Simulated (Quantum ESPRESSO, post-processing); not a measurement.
# GaP, zinc blende or diamond type, strained in the (001) plane, stepped through biaxial strain in the plane, part 2 of 2

Aim: how the results for GaP, zinc blende or diamond type, strained in the (001) plane change with biaxial strain in the plane.

Quantum ESPRESSO 7.5; plane-wave DFT, PBE, GBRV ultrasoft pseudopotentials.

So far. Step 9 (Variable-cell relaxation, 3 %):  The last row is no step: it is a fresh SCF in the final cell with a new plane-wave basis, +2 meV from the row before.

## Step 12: Relaxing cell and ions, 4 %

m8.relax.in

```
&control
  prefix = 'm8.relax'
  outdir = './out'
  pseudo_dir = './pseudo'
  nstep = 40
  forc_conv_thr = 0.001
  calculation = 'vc-relax'
/
&system
  ibrav = 0
  nat = 4
  ntyp = 2
  ecutwfc = 50
  ecutrho = 250
  occupations = 'fixed'
/
&electrons
  conv_thr = 1e-10
  mixing_beta = 0.6
  electron_maxstep = 120
/
&ions
/
&cell
  cell_dofree = 'z'
  press_conv_thr = 0.3
/
ATOMIC_SPECIES
  Ga  69.7230  ga_pbe_v1.4.uspp.F.UPF
  P   30.9738  p_pbe_v1.5.uspp.F.UPF
CELL_PARAMETERS angstrom
  4.04936751024000 0.00000000000000 0.00000000000000
  0.00000000000000 4.04936751024000 0.00000000000000
  0.00000000000000 0.00000000000000 5.49578715600000
ATOMIC_POSITIONS crystal
  Ga  0.000000000000 0.000000000000 0.000000000000
  P   0.500000000000 0.000000000000 0.250000002100
  Ga  0.500000000000 0.500000000000 0.500000000000
  P   0.000000000000 0.500000000000 0.749999997900
K_POINTS automatic
  6 6 6 0 0 0
```

Launch:

```
$ OMP_NUM_THREADS=1 mpirun -n 4 pw.x -nk 4 -in m8.relax.in > m8.relax.out
```

It took 90 s on 4 MPI ranks of Intel Xeon Platinum 8375C at 2.90GHz (Ice Lake), shared host; peak memory 0.48 GiB.

Relaxation path:

```csv
step,energy less that of the first step (eV),largest force (eV/Å),volume (Å³)
1,0.0000,0.0000,90.12
2,-0.0099,0.0000,89.60
3,-0.0187,0.0000,89.04
4,-0.0278,0.0000,88.19
5,-0.0323,0.0000,87.04
6,-0.0323,0.0000,87.06
7,-0.0301,0.0000,87.06
```

```csv
"conventional cell, symmetrised",before,after,change
a (Å),4.049,4.049,-0.0 %
b (Å),4.049,4.049,-0.0 %
c (Å),5.496,5.310,-3.4 %
volume (Å³/atom),22.53,21.77,-3.4 %
```

 The last row is no step: it is a fresh SCF in the final cell with a new plane-wave basis, +2 meV from the row before.

This step gave:

* free energy: -11725.9312 eV
* valence top, on the run's zero: 7.033 eV

## Step 13: Self-consistent run, 4 %

m8.scf.in

```
&control
  prefix = 'm8.scf'
  outdir = './out'
  pseudo_dir = './pseudo'
  calculation = 'scf'
  tprnfor = .true.
/
&system
  ibrav = 0
  nat = 4
  ntyp = 2
  ecutwfc = 40
  ecutrho = 200
  occupations = 'fixed'
  nbnd = 28
/
&electrons
  conv_thr = 1e-09
  mixing_beta = 0.6
  electron_maxstep = 120
/
ATOMIC_SPECIES
  Ga  69.7230  ga_pbe_v1.4.uspp.F.UPF
  P   30.9738  p_pbe_v1.5.uspp.F.UPF
CELL_PARAMETERS angstrom
  4.04936751000000 0.00000000000000 0.00000000000000
  0.00000000000000 4.04936751000000 0.00000000000000
  0.00000000000000 0.00000000000000 5.30955328100000
ATOMIC_POSITIONS crystal
  Ga  0.000000000000 0.000000000000 0.000000000000
  P   0.500000000000 0.000000000000 0.249999999600
  Ga  0.500000000000 0.500000000000 0.500000000000
  P   0.000000000000 0.500000000000 0.750000000400
K_POINTS automatic
  6 6 6 0 0 0
```

Launch:

```
$ OMP_NUM_THREADS=1 mpirun -n 4 pw.x -nk 4 -in m8.scf.in > m8.scf.out
```

The job ended after 12 s (4 MPI ranks; peak memory 0.38 GiB).

Numbers from this step:

* free energy: -11725.8579 eV
* valence top, on the run's zero: 7.034 eV
* conduction bottom, on the run's zero: 7.993 eV
* gap by band count: 0.9587 eV

## Step 14: Complex bands with pwcond.x, 4 %

m8.cbs.in

```
&inputcond
  outdir = './out'
  prefixl = 'm8.scf'
  band_file = 'm8.cbs'
  ikind = 0
  ewind = 4.0
  epsproj = 1e-05
  nz1 = 7
  energy0 = 3.5
  denergy = -0.1
/
3
  0.00000000 0.00000000 1.00000000
  0.50000000 0.00000000 1.00000000
  0.50000000 0.50000000 1.00000000
46
```

Launch:

```
$ OMP_NUM_THREADS=1 mpirun -n 4 pwcond.x -in m8.cbs.in > m8.cbs.out
```

Elapsed: 2.3 min, on 4 MPI ranks; peak memory 0.32 GiB; 9.2 min of CPU time.

K across = (0, 0) in the cell's reciprocal vectors; values within 0.0025 1/Å of each other count once, columns are sorted by size at each energy, a dash where no further value was kept. The Im kz of the slowest decaying states by energy, zero at the highest filled level of the SCF mesh:

```csv
energy (eV),decay 1 (Å⁻¹),decay 2 (Å⁻¹),decay 3 (Å⁻¹)
-1.00,0.676,1.47,1.78
-0.80,0.642,1.45,1.76
-0.70,0.625,1.44,1.75
-0.50,0.588,1.43,1.73
-0.40,0.569,1.42,1.72
-0.20,0.13,0.529,1.40
-0.10,0.164,0.507,1.40
0.00,0.005,0.19,0.485
0.10,0.041,0.211,0.462
0.20,0.054,0.228,0.437
0.40,0.066,0.256,0.382
0.60,0.065,0.277,0.317
0.70,0.06,0.279,0.285
0.90,0.032,0.179,0.299
1.00,0.093,0.304,1.31
1.20,0.015,0.311,1.29
1.30,0.314,1.28,1.54
1.50,0.316,1.26,1.52
1.60,0.316,1.25,1.51
1.80,0.315,1.24,1.49
1.90,0.313,1.23,1.48
2.10,0.307,1.21,1.45
2.30,0.298,1.19,1.43
2.40,0.056,0.292,1.19
2.60,0.083,0.278,1.17
2.70,0.087,0.27,1.16
2.90,0.079,0.25,1.14
3.00,0.065,0.238,1.13
3.20,0.209,1.11,1.33
3.30,0.192,1.10,1.31
3.50,0.025,0.147,1.09
```

## Step 15: The series side by side

The series in one table, energies over the lowest:

```csv
biaxial strain in the plane,energy (eV),gap on the mesh (eV),peak of the slowest decay at Γ (1/Å),energy of that peak over the valence top (eV),"peak of the slowest decay at (1/2, 0) (1/Å)"
-4 %,0.1263,1.307,0.131,0.6,0.18
-3 %,0.0704,1.417,0.124,0.7,-
-2 %,0.0313,1.523,0.117,0.7,-
-1 %,0.0084,1.585,0.109,0.7,-
0 %,0.0000,1.58,0.101,0.8,-
1 %,0.0059,1.421,0.093,0.7,-
2 %,0.0246,1.263,0.084,0.6,-
3 %,0.0557,1.109,0.076,0.6,-
4 %,0.0980,0.9587,0.067,0.5,0.168
```

## Step 16: By hand

Within ±2 % E = 69.7 eV × ε². With E = V M ε² for equal strain along both axes, M = 69.7/83.32 Å³ × 160.2 = 134 GPa.

## Step 17: What came out

* gap on the mesh, at -4 % and at 4 %: 1.31, 0.96 eV
* peak of the slowest decay at Γ, at -4 % and at 4 %: 0.13, 0.07 1/Å
* energy of that peak over the valence top, at -4 % and at 4 %: 0.60, 0.50 eV
* biaxial modulus, with c free: 134 GPa

In words: The series holds 9 members; biaxial modulus, with c free: 134 GPa (PBE, GBRV ultrasoft). From -4 % to 4 % the gap on the mesh goes from 1.31 to 0.96 eV by way of 1.59 at -1 %. From -4 % to 4 % the peak of the slowest decay at Γ falls from 0.13 to 0.07 1/Å. From -4 % to 4 % the energy of that peak over the valence top goes from 0.60 to 0.50 eV by way of 0.80 at 0 %. Atoms keep their symmetric sites, so polar or tilted distortions are left out; semilocal gaps and decay constants are too small; no spin-orbit coupling; three points across.

[Logs are printed without paths, hosts, clocks, repeated set-up lines and the standing remarks that a program may print on its own settings, such as how far it seeks lower states.]

[Hosts, paths, dates, database ids (printed as entryN), source tags and the programs' standing remarks are cut or masked in the printed files.]

[Maps of the electrostatic potential energy from the unnamed code leave out the sawtooth potential of an applied field or a dipole correction, so their vacuum need not be flat; planar profiles and work functions include it.]
